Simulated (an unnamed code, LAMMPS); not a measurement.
# Glassy 64SiO2-28Al2O3-4SrO-4Li2O (mol %) (88 atoms): cost and accuracy of settings, part 2 of 3

One fixed geometry of glassy 64SiO2-28Al2O3-4SrO-4Li2O (mol %) (88 atoms) is solved on a ladder of settings. A setting counts as converged where the r.m.s. difference of forces stays under 1 % of the r.m.s. force.

unnamed code; Kohn-Sham DFT, PBE, PAW (set soft_2), plane waves.

The cell: 16 Si, 14 Al, 1 Sr, 2 Li and 55 O. The quench rate of 200 K/ps is orders of magnitude faster than experiment. The starting topology of bonds comes from the classical model. Only the Γ point is sampled in the main run, in a cell whose shortest periodic width is 10 Å.

So far. Step 4 (Cutoff 300 eV): Forces differ from the reference by 39 meV/Å r.m.s., 3.3 % of their size, over a tolerance of 1 %; the energy by +295 meV/atom, the pressure by +0.15 GPa and the gap by -0.040 eV. The setting is coarser than the default on purpose.

### Step 5. K-mesh 2×2×2

A denser mesh tests the sampling of the Brillouin zone.

The input, input.yaml:

```yaml
crystal:
  lattice:
    - [10.15633, 0.0, 0.0]
    - [0.0, 10.15633, 0.0]
    - [0.0, 0.0, 10.15633]
  atoms:
    [... the 88 atom lines of step 3 ...]
kpoints:
  mp_grid: { grid: [2, 2, 2] }
hamiltonian:
  xc: pbe
scf:
  occupations: { method: fixed }
output:
  forces: true
  stress: true
  populations: intrinsic
  dos:
    method: { smearing: { sigma: 0.08 } }
    de: 0.1
    projected: { site_lists: { Al: [Al], Li: [Li], O: [O], Si: [Si], Sr: [Sr] } }
  eigenvalues: true
```

Run with:

```
$ dft run input.yaml --threads 4 --pin off --max-ram 8192MiB --backend cpu --events-out ev --progress --plain --runs-dir out
```

What it wrote:

```text
[...]
Crystal: 88 atoms, lattice volume = 1047.636 Å³
Basis set: ecut = 420 eV, 20377 PW (Γ), exchange–correlation on 144×144×144 points (8 copies of the dense FFT grid, shifted against one another)
Bands: 314, of which v1, the nominal top of the filled ones, is band 226 counted from 1 (225 counted from 0)
Symmetry: 1 space group operations
[...]
k-points: 8
[...]
SCF iter   1: F=—  HF=-52958.147908 eV  |F-HF|=—  |Δ(HF+E_count)|=         —  Δρ=2.32e-3  dr2=6.60e-2  ethr=1.77e-3  ⟨swp⟩=4.8  Hψ=9792  notcnv=0  defer=682
[...]
SCF iter   8: F=—  HF=-52958.156650 eV  |F-HF|=—  |Δ(HF+E_count)|=   7.28e-7  Δρ=6.10e-6  dr2=3.12e-7  ethr=1.84e-10  ⟨swp⟩=2.0  Hψ=3620  notcnv=0  defer=672
SCF iter   9: F=-52958.156650 eV  HF=-52958.156650 eV  |F-HF|=1.42e-8  |Δ(HF+E_count)|=   7.51e-9  Δρ=1.23e-6  dr2=1.75e-8  ethr=2.21e-11  ⟨swp⟩=16.5  Hψ=17885  notcnv=0
SCF 1 converged in 9 iterations: F = -52958.156650 eV  dr2 = 1.75e-8
[...]
SCF converged after 9 iterations
Free energy (F): -52958.156650 eV
[...]
Internal energy: -52958.156650 eV  (E = F + TS)
E sigma→0 (E₀):  -52958.156650 eV
Fermi energy:    4.612623 eV
[...]
Σ components = -52958.156650   (vs F -52958.156650, Δ=0.00e0)
--- Forces (eV/Å), atoms counted from 1 ---
  atom   1  Si    -1.85976312     1.49602323     1.47131164
  atom   2  Si    -0.67601485    -0.76622693    -0.57804623
  atom   3  Si     0.02871825    -0.73604249     0.73111966
  atom   4  Si     0.46165595     0.15246055    -1.81136154
[...]
atom  88  O     -0.49224733    -1.48090163    -0.64730622
  max |Σ_I F_I| component: 1.05e-4 eV/Å
--- Stress (GPa, compression-positive) ---
       12.015444      -1.902580       1.600590
       -1.902578       8.925379      -2.011760
        1.600582      -2.011768      10.081825
  P = ⅓ Tr σ = 10.3409 GPa (103.409 kbar)
--- Band table (eV; the first three rows and the last of 8) ---
[...]
--- intrinsic populations: 88 sites ---
  site symbol       q [e]
     0     Si      2.2026
     1     Si      2.2822
     2     Si      2.2509
[...]
87      O      6.8724
  spilling = 0.000000 (of n_electrons = 452.000000)
```

It took 1.9 min on 4 threads of Arm Neoverse V2, shared host; peak memory 6.2 GiB.

Forces differ from the reference by 5.2 meV/Å r.m.s., 0.44 % of their size, within a tolerance of 1 %; the energy by -1.3 meV/atom and the pressure by +0.021 GPa. It took 1.9 min and 9 cycles; the reference's time can't be set against it, since the two runs asked for unlike analyses.

### Step 6. Dispersion D4

Semilocal functionals miss long-range dispersion, so a term for it is added. Such a term doesn't depend on the density, so the levels stay.

This step: Kohn-Sham DFT, PBE+D4, PAW (set soft_2), plane waves (unnamed code).

input.yaml: that of step 5 with these lines changed.

```diff
@@ -8,5 +8,6 @@
 kpoints:
-  mp_grid: { grid: [2, 2, 2] }
+  mp_grid: { grid: [1, 1, 1] }
 hamiltonian:
   xc: pbe
+  dispersion: d4
 scf:
@@ -16,3 +17,3 @@
   stress: true
-  populations: intrinsic
+  populations: true
   dos:
```

What it wrote:

```text
[...]
Crystal: 88 atoms, lattice volume = 1047.636 Å³
Basis set: ecut = 420 eV, 20377 PW (Γ), exchange–correlation on 144×144×144 points (8 copies of the dense FFT grid, shifted against one another)
Bands: 314, of which v1, the nominal top of the filled ones, is band 226 counted from 1 (225 counted from 0)
Symmetry: 1 space group operations
[...]
k-points: 1
[...]
SCF iter   1: F=—  HF=-52974.414450 eV  |F-HF|=—  |Δ(HF+E_count)|=         —  Δρ=2.36e-3  dr2=6.88e-2  ethr=1.77e-3  ⟨swp⟩=5.0  Hψ=1207  notcnv=0  defer=84
[...]
SCF iter   8: F=—  HF=-52974.422710 eV  |F-HF|=—  |Δ(HF+E_count)|=   8.06e-7  Δρ=6.80e-6  dr2=3.79e-7  ethr=2.09e-10  ⟨swp⟩=2.0  Hψ=453  notcnv=0  defer=83
SCF iter   9: F=-52974.422710 eV  HF=-52974.422710 eV  |F-HF|=1.32e-8  |Δ(HF+E_count)|=   2.88e-8  Δρ=1.36e-6  dr2=2.03e-8  ethr=2.21e-11  ⟨swp⟩=19.0  Hψ=2173  notcnv=0
WARN: dispersion: an atom stands within reach of a switch of its C6 between two reference coordination numbers of its element: through that C6 alone, e_disp changes by 0.025 eV or more while the distances to its neighbours run over a stretch of 0.05 Å that contains this geometry (sites counted from 0 in the run's list of atoms or, [...]
SCF 1 converged in 9 iterations: F = -52974.422710 eV  dr2 = 2.03e-8
[...]
SCF converged after 9 iterations
Free energy (F): -52974.422710 eV
[...]
Internal energy: -52974.422710 eV  (E = F + TS)
E sigma→0 (E₀):  -52974.422710 eV
Fermi energy:    4.611201 eV
[...]
Σ components = -52974.422710   (vs F -52974.422710, Δ=0.00e0)
--- Forces (eV/Å), atoms counted from 1 ---
  atom   1  Si    -1.87162186     1.50058930     1.45919360
  atom   2  Si    -0.67582050    -0.75115571    -0.58605497
  atom   3  Si     0.04210329    -0.74706834     0.72221037
  atom   4  Si     0.46616821     0.13648145    -1.78344816
[...]
atom  88  O     -0.49282342    -1.48824656    -0.64312887
  max |Σ_I F_I| component: 9.98e-5 eV/Å
--- Stress (GPa, compression-positive) ---
        9.462289      -1.946148       1.601296
       -1.946145       6.362281      -2.018217
        1.601289      -2.018225       7.521780
  P = ⅓ Tr σ = 7.7821 GPa (77.821 kbar)
--- Band table (eV) ---
[...]
--- Löwdin populations: 88 sites ---
  site symbol       q [e]
     0     Si      2.1856
     1     Si      2.2655
     2     Si      2.2365
[...]
87      O      6.7767
  spilling = 0.011381 (of n_electrons = 452.000000)
```

Wall time 14 s (4 threads); peak memory 1.3 GiB.

The program notes that the dispersion model switches parameters near this geometry.

Forces differ from the reference by 11 meV/Å r.m.s., 0.89 % of their size; the pressure by -2.5 GPa. The program warns that the dispersion model switches parameters near this geometry, so part of the change in forces and pressure may be an artefact.

### Step 7. Cutoff 350 eV

A lower cutoff means fewer plane waves; the question is what that does to the forces. It goes from 420 to 350 eV.

This step: Kohn-Sham DFT, PBE, PAW (set soft_2), plane waves (unnamed code).

input.yaml, the sections that differ from step 6:

```yaml
hamiltonian:
  xc: pbe
output:
  forces: true
  stress: true
  populations: intrinsic
  dos:
    method: { smearing: { sigma: 0.1 } }
    de: 0.1
    projected: { site_lists: { Al: [Al], Li: [Li], O: [O], Si: [Si], Sr: [Sr] } }
  eigenvalues: true
basis:
  ecutwfc: "350 eV"
# crystal, kpoints, scf: as in step 6
```

What it wrote:

```text
[...]
Crystal: 88 atoms, lattice volume = 1047.636 Å³
Basis set: ecut = 350 eV, 15515 PW (Γ), exchange–correlation on 128×128×128 points (8 copies of the dense FFT grid, shifted against one another)
Bands: 314, of which v1, the nominal top of the filled ones, is band 226 counted from 1 (225 counted from 0)
Symmetry: 1 space group operations
[...]
k-points: 1
[...]
SCF iter   1: F=—  HF=-52953.062343 eV  |F-HF|=—  |Δ(HF+E_count)|=         —  Δρ=5.83e-3  dr2=1.16e-1  ethr=1.77e-3  ⟨swp⟩=5.0  Hψ=1145  notcnv=0  defer=85
[...]
SCF iter   8: F=—  HF=-52953.110776 eV  |F-HF|=—  |Δ(HF+E_count)|=   9.62e-7  Δρ=6.28e-6  dr2=3.37e-7  ethr=2.62e-10  ⟨swp⟩=2.0  Hψ=453  notcnv=0  defer=83
SCF iter   9: F=-52953.110776 eV  HF=-52953.110776 eV  |F-HF|=3.90e-9  |Δ(HF+E_count)|=   7.06e-9  Δρ=1.81e-6  dr2=3.27e-8  ethr=2.21e-11  ⟨swp⟩=20.0  Hψ=2095  notcnv=0
SCF 1 converged in 9 iterations: F = -52953.110776 eV  dr2 = 3.27e-8
[...]
SCF converged after 9 iterations
Free energy (F): -52953.110776 eV
[...]
Internal energy: -52953.110776 eV  (E = F + TS)
E sigma→0 (E₀):  -52953.110776 eV
Fermi energy:    4.612342 eV
[...]
Σ components = -52953.110776   (vs F -52953.110776, Δ=0.00e0)
--- Forces (eV/Å), atoms counted from 1 ---
  atom   1  Si    -1.86532828     1.49076061     1.48863622
  atom   2  Si    -0.66769033    -0.77065875    -0.57794858
  atom   3  Si     0.02175616    -0.72188287     0.73420198
  atom   4  Si     0.46892914     0.14325402    -1.83022333
[...]
atom  88  O     -0.48910177    -1.47975050    -0.63195696
  max |Σ_I F_I| component: 2.83e-4 eV/Å
--- Stress (GPa, compression-positive) ---
       11.904933      -1.897242       1.601290
       -1.897239       8.811838      -2.014210
        1.601282      -2.014218       9.993059
  P = ⅓ Tr σ = 10.2366 GPa (102.366 kbar)
--- Band table (eV) ---
[...]
--- intrinsic populations: 88 sites ---
  site symbol       q [e]
     0     Si      2.1970
     1     Si      2.2764
     2     Si      2.2457
[...]
87      O      6.8755
  spilling = 0.000000 (of n_electrons = 452.000000)
```

Elapsed: 9.8 s, on 4 threads; peak memory 1 GiB.

Forces differ from the reference by 9.4 meV/Å r.m.s., 0.80 % of their size, within a tolerance of 1 %; the energy by +56 meV/atom, the pressure by -0.083 GPa and the gap by -0.013 eV.

### Step 8. Own harder PAW set (930 eV)

Another set of potentials is tried, to see how much of the result hangs on them. The valence count goes from 452 to 564 electrons, so the frozen core changes too. Besides, the cutoff goes from 420 to 930 eV.

This step: Kohn-Sham DFT, PBE, PAW (dft set), plane waves (unnamed code).

input.yaml, the sections that differ from step 7:

```yaml
hamiltonian:
  xc: pbe
  pseudopotentials: { kind: paw, source: dft }
output:
  forces: true
  stress: true
  populations: true
  dos:
    method: { smearing: { sigma: 0.08 } }
    de: 0.1
    projected: { site_lists: { Al: [Al], Li: [Li], O: [O], Si: [Si], Sr: [Sr] } }
  eigenvalues: true
# crystal, kpoints, scf: as in step 7
# basis: removed
```

What it wrote:

```text
[...]
Crystal: 88 atoms, lattice volume = 1047.636 Å³
Basis set: ecut = 930 eV, 67451 PW (Γ), exchange–correlation on 240×240×240 points (8 copies of the dense FFT grid, shifted against one another)
Bands: 370, of which v1, the nominal top of the filled ones, is band 282 counted from 1 (281 counted from 0)
Symmetry: 1 space group operations
[...]
k-points: 1
[...]
SCF iter   1: F=—  HF=-79521.745389 eV  |F-HF|=—  |Δ(HF+E_count)|=         —  Δρ=1.20e-1  dr2=1.59e2  ethr=3.10e-3  ⟨swp⟩=6.0  Hψ=1429  notcnv=0  defer=85
[...]
SCF iter  12: F=—  HF=-79467.476184 eV  |F-HF|=—  |Δ(HF+E_count)|=   1.69e-7  Δρ=3.94e-6  dr2=1.52e-7  ethr=1.70e-10  ⟨swp⟩=2.0  Hψ=508  notcnv=0  defer=86
SCF iter  13: F=-79467.476184 eV  HF=-79467.476184 eV  |F-HF|=1.14e-8  |Δ(HF+E_count)|=   6.61e-8  Δρ=1.78e-6  dr2=2.61e-8  ethr=1.77e-11  ⟨swp⟩=19.0  Hψ=2650  notcnv=0
SCF 1 converged in 13 iterations: F = -79467.476184 eV  dr2 = 2.61e-8
[...]
SCF converged after 13 iterations
Free energy (F): -79467.476184 eV
[...]
Internal energy: -79467.476184 eV  (E = F + TS)
E sigma→0 (E₀):  -79467.476184 eV
Fermi energy:    5.041159 eV
[...]
Σ components = -79467.476184   (vs F -79467.476184, Δ=0.00e0)
--- Forces (eV/Å), atoms counted from 1 ---
  atom   1  Si    -1.85955673     1.48510828     1.47683038
  atom   2  Si    -0.67193867    -0.76434001    -0.58477449
  atom   3  Si     0.03887668    -0.73613194     0.72481755
  atom   4  Si     0.45899246     0.15097503    -1.81038313
[...]
atom  88  O     -0.49564973    -1.48896604    -0.64840558
  max |Σ_I F_I| component: 5.79e-5 eV/Å
--- Stress (GPa, compression-positive) ---
       11.965130      -1.907421       1.611530
       -1.907421       8.870855      -2.007918
        1.611530      -2.007918      10.044813
  P = ⅓ Tr σ = 10.2936 GPa (102.936 kbar)
--- Band table (eV) ---
[...]
--- Löwdin populations: 88 sites ---
  site symbol       q [e]
     0     Si      2.1278
     1     Si      2.2117
     2     Si      2.1801
[...]
87      O      6.8134
  spilling = 0.008921 (of n_electrons = 564.000000)
```

Elapsed: 50 s, on 4 threads; peak memory 4.3 GiB; 3.2 min of CPU time.

Keys that differ from the reference: hamiltonian.pseudopotentials.kind = "paw" and hamiltonian.pseudopotentials.source = "dft".

Forces differ from the reference by 8.3 meV/Å r.m.s., 0.70 % of their size; the pressure by -0.026 GPa and the gap by +0.017 eV. It took 50 s and 13 cycles; the reference's time can't be set against it, since the two runs asked for unlike analyses.

### Step 9. Functional BLYP

BLYP pairs Becke exchange with LYP correlation, a common choice for molecules and liquids; it tends to underbind solids.

This step: Kohn-Sham DFT, BLYP, PAW (set soft_2), plane waves (unnamed code).

input.yaml: that of step 8 with these lines changed.

```diff
@@ -10,4 +10,3 @@
 hamiltonian:
-  xc: pbe
-  pseudopotentials: { kind: paw, source: dft }
+  xc: blyp
 scf:
```

What it wrote:

```text
[...]
Crystal: 88 atoms, lattice volume = 1047.636 Å³
Basis set: ecut = 420 eV, 20377 PW (Γ), exchange–correlation on 144×144×144 points (8 copies of the dense FFT grid, shifted against one another)
Bands: 314, of which v1, the nominal top of the filled ones, is band 226 counted from 1 (225 counted from 0)
Symmetry: 1 space group operations
[...]
k-points: 1
[...]
SCF iter   1: F=—  HF=-53190.950793 eV  |F-HF|=—  |Δ(HF+E_count)|=         —  Δρ=1.65e-2  dr2=1.83e0  ethr=1.77e-3  ⟨swp⟩=5.0  Hψ=1147  notcnv=0  defer=84
[...]
SCF iter   9: F=—  HF=-53190.427865 eV  |F-HF|=—  |Δ(HF+E_count)|=   2.85e-7  Δρ=4.14e-6  dr2=1.46e-7  ethr=2.21e-11  ⟨swp⟩=18.0  Hψ=2312  notcnv=0
SCF iter  10: F=-53190.427865 eV  HF=-53190.427865 eV  |F-HF|=8.00e-10  |Δ(HF+E_count)|=   1.14e-8  Δρ=1.22e-6  dr2=1.73e-8  ethr=2.21e-11  ⟨swp⟩=4.0  Hψ=932  notcnv=0
SCF 1 converged in 10 iterations: F = -53190.427865 eV  dr2 = 1.73e-8
[...]
SCF converged after 10 iterations
Free energy (F): -53190.427865 eV
[...]
Internal energy: -53190.427865 eV  (E = F + TS)
E sigma→0 (E₀):  -53190.427865 eV
Fermi energy:    4.891971 eV
[...]
Σ components = -53190.427865   (vs F -53190.427865, Δ=0.00e0)
--- Forces (eV/Å), atoms counted from 1 ---
  atom   1  Si    -1.95347864     1.52556685     1.51560422
  atom   2  Si    -0.66936567    -0.70342200    -0.57413648
  atom   3  Si     0.08067017    -0.77248458     0.77292637
  atom   4  Si     0.35877312     0.21183072    -1.78010257
[...]
atom  88  O     -0.49445792    -1.46240845    -0.63313423
  max |Σ_I F_I| component: 1.43e-4 eV/Å
--- Stress (GPa, compression-positive) ---
       13.872433      -2.093557       1.582845
       -2.093563      10.756174      -2.071963
        1.582866      -2.071946      11.798936
  P = ⅓ Tr σ = 12.1425 GPa (121.425 kbar)
--- Band table (eV) ---
[...]
--- Löwdin populations: 88 sites ---
  site symbol       q [e]
     0     Si      2.1630
     1     Si      2.2418
     2     Si      2.2108
[...]
87      O      6.7901
  spilling = 0.011152 (of n_electrons = 452.000000)
```

Run time: 15 s. Hardware: 4 threads; peak memory 1.3 GiB; 56 s of CPU time.

Forces differ from the reference by 38 meV/Å r.m.s., 3.2 % of their size; the pressure by +1.8 GPa and the gap by +0.098 eV.

### Step 10. Support functions medium

With localised support functions most steps grow linearly with size, though the diagonalisation grows faster unless the density matrix is cut; this run measures error and cost at this size. Besides, the program derives a nominal cutoff of 464 eV for this run, against the reference's 420.

This step: Kohn-Sham DFT, PBE, PAW (set soft_2), localised support functions (medium) (unnamed code).

input.yaml, the sections that differ from step 9:

```yaml
hamiltonian:
  xc: pbe
scf:
  occupations: { method: fixed }
  eigensolver: { kind: { support_functions: { accuracy: medium } } }
  max_iter: 150
output:
  forces: true
  stress: true
  populations: true
  dos:
    method: { smearing: { sigma: 0.1 } }
    de: 0.1
    projected: { site_lists: { Al: [Al], Li: [Li], O: [O], Si: [Si], Sr: [Sr] } }
  eigenvalues: true
# crystal, kpoints: as in step 9
```

What it wrote:

```text
Warning: scf.eigensolver.kind.support_functions: disabling space-group detection — the functions' gradient is summed over unrotated k-points, so no spatial operation reduces the k-mesh or symmetrises the density; time reversal is kept, so that k and −k are solved as one point where they differ and the mesh holds both, and exact exchange and, on two spinor components, a DFT+U term hold to it where the run has them: [...]
Warning: basis.ecutwfc = 464 eV, auto-derived: no grid that the accuracy of the support functions lays serves the files at the lower one that their records recommend; a deck with other species or settings can derive another value
settings of this run that can trade accuracy for cost: scf.eigensolver.kind.support_functions [...]
[...]
Crystal: 88 atoms, lattice volume = 1047.636 Å³
Basis set: ecut = 464 eV, 23847 PW (Γ), exchange–correlation on 150×150×150 points (8 copies of the dense FFT grid, shifted against one another)
Bands: 272, of which v1, the nominal top of the filled ones, is band 226 counted from 1 (225 counted from 0)
Symmetry: 1 space group operations
k-points: 1
[...]
SCF iter   1: F=—  HF=-52953.213126 eV  |F-HF|=—  |Δ(HF+E_count)|=         —  Δρ=1.27e-1  dr2=1.70e2  ethr=1.00e-1
[...]
SCF iter  12: F=—  HF=-52958.447300 eV  |F-HF|=—  |Δ(HF+E_count)|=   2.63e-3  Δρ=1.94e-5  dr2=4.85e-6  ethr=3.68e-9  κ⁻¹=2.6e-5(r=7)
SCF iter  13: F=-52958.449402 eV  HF=-52958.449402 eV  |F-HF|=2.25e-7  |Δ(HF+E_count)|=   2.10e-3  Δρ=8.76e-6  dr2=1.38e-6  ethr=1.07e-9
SCF 1 converged in 13 iterations: F = -52958.477693 eV  dr2 = 1.38e-6
[...]
output.dos: on the support functions the solved levels are converged up to 7.663 eV from the Fermi level, so that the curves end at 7.048 eV, below the run's highest bands: a larger scf.n_extra_bands or scf.max_iter (beside forces or a stress its default or more) can extend them
SCF converged after 13 iterations
Stability not checked: this state was not tested for a lower state beside it, because the mixer in use, unlike msr1, does not test its closes by its own steps (another_mixer; see scf.mixing.algorithm and scf.lower_state_search)
Free energy (F): -52958.477693 eV
[...]
Internal energy: -52958.477693 eV  (E = F + TS)
E sigma→0 (E₀):  -52958.477693 eV
Fermi energy:    4.611091 eV
[...]
Σ components = -52958.477693   (vs F -52958.477693, Δ=0.00e0)
--- Forces (eV/Å), atoms counted from 1 ---
  atom   1  Si    -1.86613184     1.48941037     1.48170897
  atom   2  Si    -0.67194400    -0.76220963    -0.58044648
  atom   3  Si     0.03556412    -0.73240671     0.72744565
  atom   4  Si     0.46425308     0.15106994    -1.81177520
[...]
atom  88  O     -0.49777360    -1.48553886    -0.64713879
  max |Σ_I F_I| component: 1.92e-3 eV/Å
--- Stress (GPa, compression-positive) ---
       12.005720      -1.910672       1.603918
       -1.910672       8.910661      -2.008674
        1.603914      -2.008685      10.075999
  P = ⅓ Tr σ = 10.3308 GPa (103.308 kbar)
--- Band table (eV) ---
[...]
--- Löwdin populations: 88 sites ---
  site symbol       q [e]
     0     Si      2.1861
     1     Si      2.2661
     2     Si      2.2371
[...]
87      O      6.7761
  spilling = 0.011423 (of n_electrons = 452.000000)
[...]
```

Elapsed: 2.1 min, on 4 threads; peak memory 2.7 GiB; 8.2 min of CPU time.

The program notes that the band table was not solved further than the SCF left it and it switched symmetry off.

Keys that differ from the reference: support_functions.accuracy = "medium" and scf.max_iter = 150.

Forces differ from the reference by 0.82 meV/Å r.m.s., 0.069 % of their size, well within a tolerance of 1 %; the energy by -4.9 meV/atom. It took 2.1 min and 13 cycles; the reference's time can't be set against it, since the two runs asked for unlike analyses.

(Continued in part 3 of 3.)

[Logs are printed without paths, hosts, clocks, repeated set-up lines and the standing remarks that a program may print on its own settings, such as how far it seeks lower states.]

[Hosts, paths, dates, database ids (printed as entryN), source tags and the programs' standing remarks are cut or masked in the printed files.]
